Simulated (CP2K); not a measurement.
# Inner-shell spectrum of 2-methoxythiophene, part 2 of 2

Aim: the absorption lines of gas-phase 2-methoxythiophene (S L₂,₃ edge), atom by atom, and how they depend on functional, basis and the core-level correction.

CP2K 2026.2; core excitations of 2-methoxythiophene by linear-response TDDFT with core-valence separation.

So far. Step 2 (Geometry): The optimisation converged. Bond lengths (Å): C1–O2 1.437, O2–C3 1.362, C3–C4 1.380, C3–S7 1.738, C4–C5 1.429, C5–C6 1.372, C6–S7 1.730, C–H 1.085 to 1.101. Step 4 (GW2X correction, S L₂,₃ edge): The lowest line over the strength cut lies at 167.31 eV, against 164.27 eV (PBEh(45%), aug-cc-pVDZ).

## 5. Another functional, S L₂,₃ edge

Level of this step: core excitations by linear-response TDDFT with core-valence separation, all-electron GAPW, PBE0, spin-orbit coupling (CP2K).

Changed: functional from PBEh(45%) to PBE0.

File run.inp:

```
&GLOBAL
  PROJECT mol
  RUN_TYPE ENERGY
  PRINT_LEVEL LOW
  PREFERRED_DIAG_LIBRARY SCALAPACK
&END GLOBAL
&FORCE_EVAL
  &DFT
    BASIS_SET_FILE_NAME EMSL_BASIS_SETS
    POTENTIAL_FILE_NAME POTENTIAL
    AUTO_BASIS RI_XAS MEDIUM
    CHARGE 0
    &MGRID
      CUTOFF 300
      REL_CUTOFF 50
      NGRIDS 5
    &END MGRID
    &QS
      METHOD GAPW
    &END QS
    &POISSON
      PERIODIC NONE
      PSOLVER WAVELET
    &END POISSON
    &SCF
      SCF_GUESS ATOMIC
      EPS_SCF 1.0E-07
      MAX_SCF 60
    &END SCF
    &RELATIVISTIC
      METHOD ZORA
      ZORA_TYPE MP
      TRANSFORMATION ATOM
    &END RELATIVISTIC
    &XC
      &XC_FUNCTIONAL
        &HYB_GGA_XC_PBEH
        &END HYB_GGA_XC_PBEH
      &END XC_FUNCTIONAL
      &HF
        FRACTION 0.25
        &MEMORY
          MAX_MEMORY 4800
        &END MEMORY
      &END HF
    &END XC
    &XAS_TDP
      &DONOR_STATES
        DEFINE_EXCITED BY_INDEX
        ATOM_LIST 7
        STATE_TYPES 2p
        N_SEARCH 11
        LOCALIZE
      &END DONOR_STATES
      TAMM_DANCOFF T
      N_EXCITED 16
      EXCITATIONS RCS_SINGLET
      EXCITATIONS RCS_TRIPLET
      SOC
      GRID S 150 200
      &KERNEL
        RI_REGION 3
        &XC_FUNCTIONAL
          &HYB_GGA_XC_PBEH
          &END HYB_GGA_XC_PBEH
        &END XC_FUNCTIONAL
        &EXACT_EXCHANGE
          FRACTION 0.25
        &END EXACT_EXCHANGE
      &END KERNEL
    &END XAS_TDP
    &LOCALIZE
    &END LOCALIZE
  &END DFT
  &SUBSYS
    &CELL
      ABC 15 15 15
      PERIODIC NONE
    &END CELL
    &TOPOLOGY
      &CENTER_COORDINATES
      &END CENTER_COORDINATES
    &END TOPOLOGY
    &COORD
      C    -2.354637   -0.036868    0.146241
      O    -1.357791   -1.069175    0.063751
      C    -0.073586   -0.619771   -0.007655
      C     0.439262    0.661016   -0.030378
      C     1.865622    0.653833   -0.109958
      C     2.403067   -0.608000   -0.144388
      S     1.175599   -1.825224   -0.080829
      H    -3.315541   -0.556968    0.209742
      H    -2.329742    0.601271   -0.750730
      H    -2.201160    0.581823    1.043993
      H    -0.166644    1.561677    0.006900
      H     2.469802    1.558265   -0.141598
      H     3.445748   -0.901879   -0.205091
    &END COORD
    &KIND C
      BASIS_SET aug-cc-pVDZ
      POTENTIAL ALL
    &END KIND
    &KIND O
      BASIS_SET aug-cc-pVDZ
      POTENTIAL ALL
    &END KIND
    &KIND S
      BASIS_SET aug-cc-pVDZ
      POTENTIAL ALL
    &END KIND
    &KIND H
      BASIS_SET aug-cc-pVDZ
      POTENTIAL ALL
    &END KIND
  &END SUBSYS
&END FORCE_EVAL
```

On the command line:

```
$ OMP_NUM_THREADS=2 cp2k.psmp -i run.inp -o run.out
```

Numbers of over 12 decimals in the logs are rounded to 6 here.

Log:

```text
 [... SCF ...]
 Total energy:                                              -668.821071
 [...]
  # Start of calculations for donor state of type 2p for atom   7 of kind S
    The following localized MO(s) have been associated with the donor state(s)
    based on the overlap with the components of a minimal STO basis:
                                             Spin   MO index     overlap(sum)
                                                1          9          1.13824
[...]
1        11      1.000
    Calculations done:
    First singlet XAS excitation energy (eV):                160.836509
    First triplet XAS excitation energy (eV):                160.616606
    First SOC XAS excitation energy (eV):                    160.294884
  !===========================================================================!
  !     End of TDDFPT driven X-rays absorption spectroscopy calculations      !
  !===========================================================================!
 ENERGY| Total FORCE_EVAL ( QS ) energy [hartree]           -668.821071
```

Elapsed: 2.2 min, on 2 threads of Arm Neoverse V1, shared host; peak memory 2.9 GiB; 3.9 min of CPU time.

The lowest line over the strength cut lies at 160.58 eV, against 164.27 eV (PBEh(45%), aug-cc-pVDZ).

## 6. Another basis, S L₂,₃ edge

Changed: basis from aug-cc-pVDZ to aug-pc-1.

File run.inp:

```
&GLOBAL
  PROJECT mol
  RUN_TYPE ENERGY
  PRINT_LEVEL LOW
  PREFERRED_DIAG_LIBRARY SCALAPACK
&END GLOBAL
&FORCE_EVAL
  &DFT
    BASIS_SET_FILE_NAME EMSL_BASIS_SETS
    POTENTIAL_FILE_NAME POTENTIAL
    AUTO_BASIS RI_XAS MEDIUM
    CHARGE 0
    &MGRID
      CUTOFF 300
      REL_CUTOFF 50
      NGRIDS 5
    &END MGRID
    &QS
      METHOD GAPW
    &END QS
    &POISSON
      PERIODIC NONE
      PSOLVER WAVELET
    &END POISSON
    &SCF
      SCF_GUESS ATOMIC
      EPS_SCF 1.0E-07
      MAX_SCF 60
    &END SCF
    &RELATIVISTIC
      METHOD ZORA
      ZORA_TYPE MP
      TRANSFORMATION ATOM
    &END RELATIVISTIC
    &XC
      &XC_FUNCTIONAL
        &HYB_GGA_XC_PBEH
          _BETA 0.45
        &END HYB_GGA_XC_PBEH
      &END XC_FUNCTIONAL
      &HF
        FRACTION 0.45
        &MEMORY
          MAX_MEMORY 4800
        &END MEMORY
      &END HF
    &END XC
    &XAS_TDP
      &DONOR_STATES
        DEFINE_EXCITED BY_INDEX
        ATOM_LIST 7
        STATE_TYPES 2p
        N_SEARCH 11
        LOCALIZE
      &END DONOR_STATES
      TAMM_DANCOFF T
      N_EXCITED 16
      EXCITATIONS RCS_SINGLET
      EXCITATIONS RCS_TRIPLET
      SOC
      GRID S 150 200
      &KERNEL
        RI_REGION 3
        &XC_FUNCTIONAL
          &HYB_GGA_XC_PBEH
            _BETA 0.45
          &END HYB_GGA_XC_PBEH
        &END XC_FUNCTIONAL
        &EXACT_EXCHANGE
          FRACTION 0.45
        &END EXACT_EXCHANGE
      &END KERNEL
    &END XAS_TDP
    &LOCALIZE
    &END LOCALIZE
  &END DFT
  &SUBSYS
    &CELL
      ABC 15 15 15
      PERIODIC NONE
    &END CELL
    &TOPOLOGY
      &CENTER_COORDINATES
      &END CENTER_COORDINATES
    &END TOPOLOGY
    &COORD
      C    -2.354637   -0.036868    0.146241
      O    -1.357791   -1.069175    0.063751
      C    -0.073586   -0.619771   -0.007655
      C     0.439262    0.661016   -0.030378
      C     1.865622    0.653833   -0.109958
      C     2.403067   -0.608000   -0.144388
      S     1.175599   -1.825224   -0.080829
      H    -3.315541   -0.556968    0.209742
      H    -2.329742    0.601271   -0.750730
      H    -2.201160    0.581823    1.043993
      H    -0.166644    1.561677    0.006900
      H     2.469802    1.558265   -0.141598
      H     3.445748   -0.901879   -0.205091
    &END COORD
    &KIND C
      BASIS_SET aug-pc-1
      POTENTIAL ALL
    &END KIND
    &KIND O
      BASIS_SET aug-pc-1
      POTENTIAL ALL
    &END KIND
    &KIND S
      BASIS_SET aug-pc-1
      POTENTIAL ALL
    &END KIND
    &KIND H
      BASIS_SET aug-pc-1
      POTENTIAL ALL
    &END KIND
  &END SUBSYS
&END FORCE_EVAL
```

Log:

```text
 [... SCF ...]
 Total energy:                                              -668.802521
 [...]
  # Start of calculations for donor state of type 2p for atom   7 of kind S
    The following localized MO(s) have been associated with the donor state(s)
    based on the overlap with the components of a minimal STO basis:
                                             Spin   MO index     overlap(sum)
                                                1          9          1.13945
[...]
1        11      1.001
    Calculations done:
    First singlet XAS excitation energy (eV):                164.029687
    First triplet XAS excitation energy (eV):                163.778388
    First SOC XAS excitation energy (eV):                    163.433336
  !===========================================================================!
  !     End of TDDFPT driven X-rays absorption spectroscopy calculations      !
  !===========================================================================!
 ENERGY| Total FORCE_EVAL ( QS ) energy [hartree]           -668.802521
```

The job ended after 2.2 min (2 threads; peak memory 2.9 GiB; 3.8 min of CPU time).

The lowest line over the strength cut lies at 163.62 eV, against 164.27 eV (PBEh(45%), aug-cc-pVDZ).

```tsv
atom	energy (eV)	states	strength, one atom
S7 (bonded to 2 C)	163.62	1	0.0025
	163.83	1	0.0012
	164.25	2	0.0006
	164.35	1	0.0010
```

## 7. Another input, S L₂,₃ edge

In this try the input is made faulty on purpose, to show what that does.

File run.inp:

```
&GLOBAL
  PROJECT mol
  RUN_TYPE ENERGY
  PRINT_LEVEL LOW
  PREFERRED_DIAG_LIBRARY SCALAPACK
&END GLOBAL
&FORCE_EVAL
  &DFT
    BASIS_SET_FILE_NAME EMSL_BASIS_SETS
    POTENTIAL_FILE_NAME POTENTIAL
    AUTO_BASIS RI_XAS MEDIUM
    CHARGE 0
    &MGRID
      CUTOFF 300
      REL_CUTOFF 50
      NGRIDS 5
    &END MGRID
    &QS
      METHOD GAPW
    &END QS
    &POISSON
      PERIODIC NONE
      PSOLVER WAVELET
    &END POISSON
    &SCF
      SCF_GUESS ATOMIC
      EPS_SCF 1.0E-07
      MAX_SCF 60
    &END SCF
    &RELATIVISTIC
      METHOD ZORA
      ZORA_TYPE MP
      TRANSFORMATION ATOM
    &END RELATIVISTIC
    &XC
      &XC_FUNCTIONAL
        &HYB_GGA_XC_PBEH
          _BETA 0.45
        &END HYB_GGA_XC_PBEH
      &END XC_FUNCTIONAL
      &HF
        FRACTION 0.45
        &MEMORY
          MAX_MEMORY 4800
        &END MEMORY
      &END HF
    &END XC
    &XAS_TDP
      &DONOR_STATES
        DEFINE_EXCITED BY_INDEX
        ATOM_LIST 7
        STATE_TYPES 2p
        N_SEARCH 11
        LOCALIZE
      &END DONOR_STATES
      TAMM_DANCOFF T
      N_EXCITED 16
      EXCITATIONS RCS_SINGLET
      EXCITATIONS RCS_TRIPLET
      SOC
      GRID S 150 200
      &KERNEL
        RI_REGION 3
        &XC_FUNCTIONAL
          &HYB_GGA_XC_PBEH
            _BETA 0.45
          &END HYB_GGA_XC_PBEH
        &END XC_FUNCTIONAL
        &EXACT_EXCHANGE
          FRACTION 0.45
        &END EXACT_EXCHANGE
      &END KERNEL
    &END XAS_TDP
    &LOCALIZE
    &END LOCALIZE
  &END DFT
  &SUBSYS
    &CELL
      ABC 9 9 9
      PERIODIC NONE
    &END CELL
    &TOPOLOGY
      &CENTER_COORDINATES
      &END CENTER_COORDINATES
    &END TOPOLOGY
    &COORD
      C    -2.354637   -0.036868    0.146241
      O    -1.357791   -1.069175    0.063751
      C    -0.073586   -0.619771   -0.007655
      C     0.439262    0.661016   -0.030378
      C     1.865622    0.653833   -0.109958
      C     2.403067   -0.608000   -0.144388
      S     1.175599   -1.825224   -0.080829
      H    -3.315541   -0.556968    0.209742
      H    -2.329742    0.601271   -0.750730
      H    -2.201160    0.581823    1.043993
      H    -0.166644    1.561677    0.006900
      H     2.469802    1.558265   -0.141598
      H     3.445748   -0.901879   -0.205091
    &END COORD
    &KIND C
      BASIS_SET aug-cc-pVDZ
      POTENTIAL ALL
    &END KIND
    &KIND O
      BASIS_SET aug-cc-pVDZ
      POTENTIAL ALL
    &END KIND
    &KIND S
      BASIS_SET aug-cc-pVDZ
      POTENTIAL ALL
    &END KIND
    &KIND H
      BASIS_SET aug-cc-pVDZ
      POTENTIAL ALL
    &END KIND
  &END SUBSYS
&END FORCE_EVAL
```

Log:

```text
 [... SCF ...]
 *** WARNING in pw/ps_wavelet_methods.F:234 :: Density non-zero on the ***
 *** edges of the unit cell: wrong results in WAVELET solver           ***
 *** WARNING in pw/ps_wavelet_methods.F:234 :: Density non-zero on the ***
 *** edges of the unit cell: wrong results in WAVELET solver           ***
 *** WARNING in pw/ps_wavelet_methods.F:234 :: Density non-zero on the ***
 *** edges of the unit cell: wrong results in WAVELET solver           ***
 *** WARNING in pw/ps_wavelet_methods.F:234 :: Density non-zero on the ***
[...]
1        11      1.000
    Calculations done:
    First singlet XAS excitation energy (eV):                163.326446
    First triplet XAS excitation energy (eV):                163.324585
    First SOC XAS excitation energy (eV):                    162.971588
  !===========================================================================!
  !     End of TDDFPT driven X-rays absorption spectroscopy calculations      !
  !===========================================================================!
 ENERGY| Total FORCE_EVAL ( QS ) energy [hartree]           -668.868107
[key lines of the parts left out:]
Total energy:                                              -668.868107
```

Elapsed: 82 s, on 2 threads; peak memory 2 GiB.

The input has a fault: the box is far too small for the diffuse states. The lowest line over the strength cut lies at 164.28 eV, against 164.27 eV (PBEh(45%), aug-cc-pVDZ).

```tsv
atom	energy (eV)	states	strength, one atom
S7 (bonded to 2 C)	164.28	2	0.0021
	164.48	1	0.0009
	164.78	2	0.0005
	164.92	1	0.0010
```

## 8. The S L₂,₃ edge level by level

```tsv
level	exact exchange (%)	S7 (eV)
PBE0	25	160.7
PBEh(45%)	45	164.4
PBEh(45%) + GW2X	45	167.4
```

First maxima of the broadened partial spectra.

## 9. Summary of results

| Item | Value |
| --- | --- |
| S L₂,₃ edge, leading lines, PBEh(45%) + GW2X | S7 169.03 eV |

What this shows: Lines are vertical, at one geometry, with no vibrational structure. GW2X ionisation energies and lines can be off by 1 to 2 eV either way, and a good line position may hide errors that cancel. Rydberg lines, and the discretised continuum above threshold, depend on the basis and the box.

[Banner, clock and machine lines of the logs are left out without a mark of their own.]

[Logs are printed without paths, hosts, clocks, repeated set-up lines and the standing remarks that a program may print on its own settings, such as how far it seeks lower states.]

[Hosts, paths, dates, database ids (printed as entryN), source tags and the programs' standing remarks are cut or masked in the printed files.]
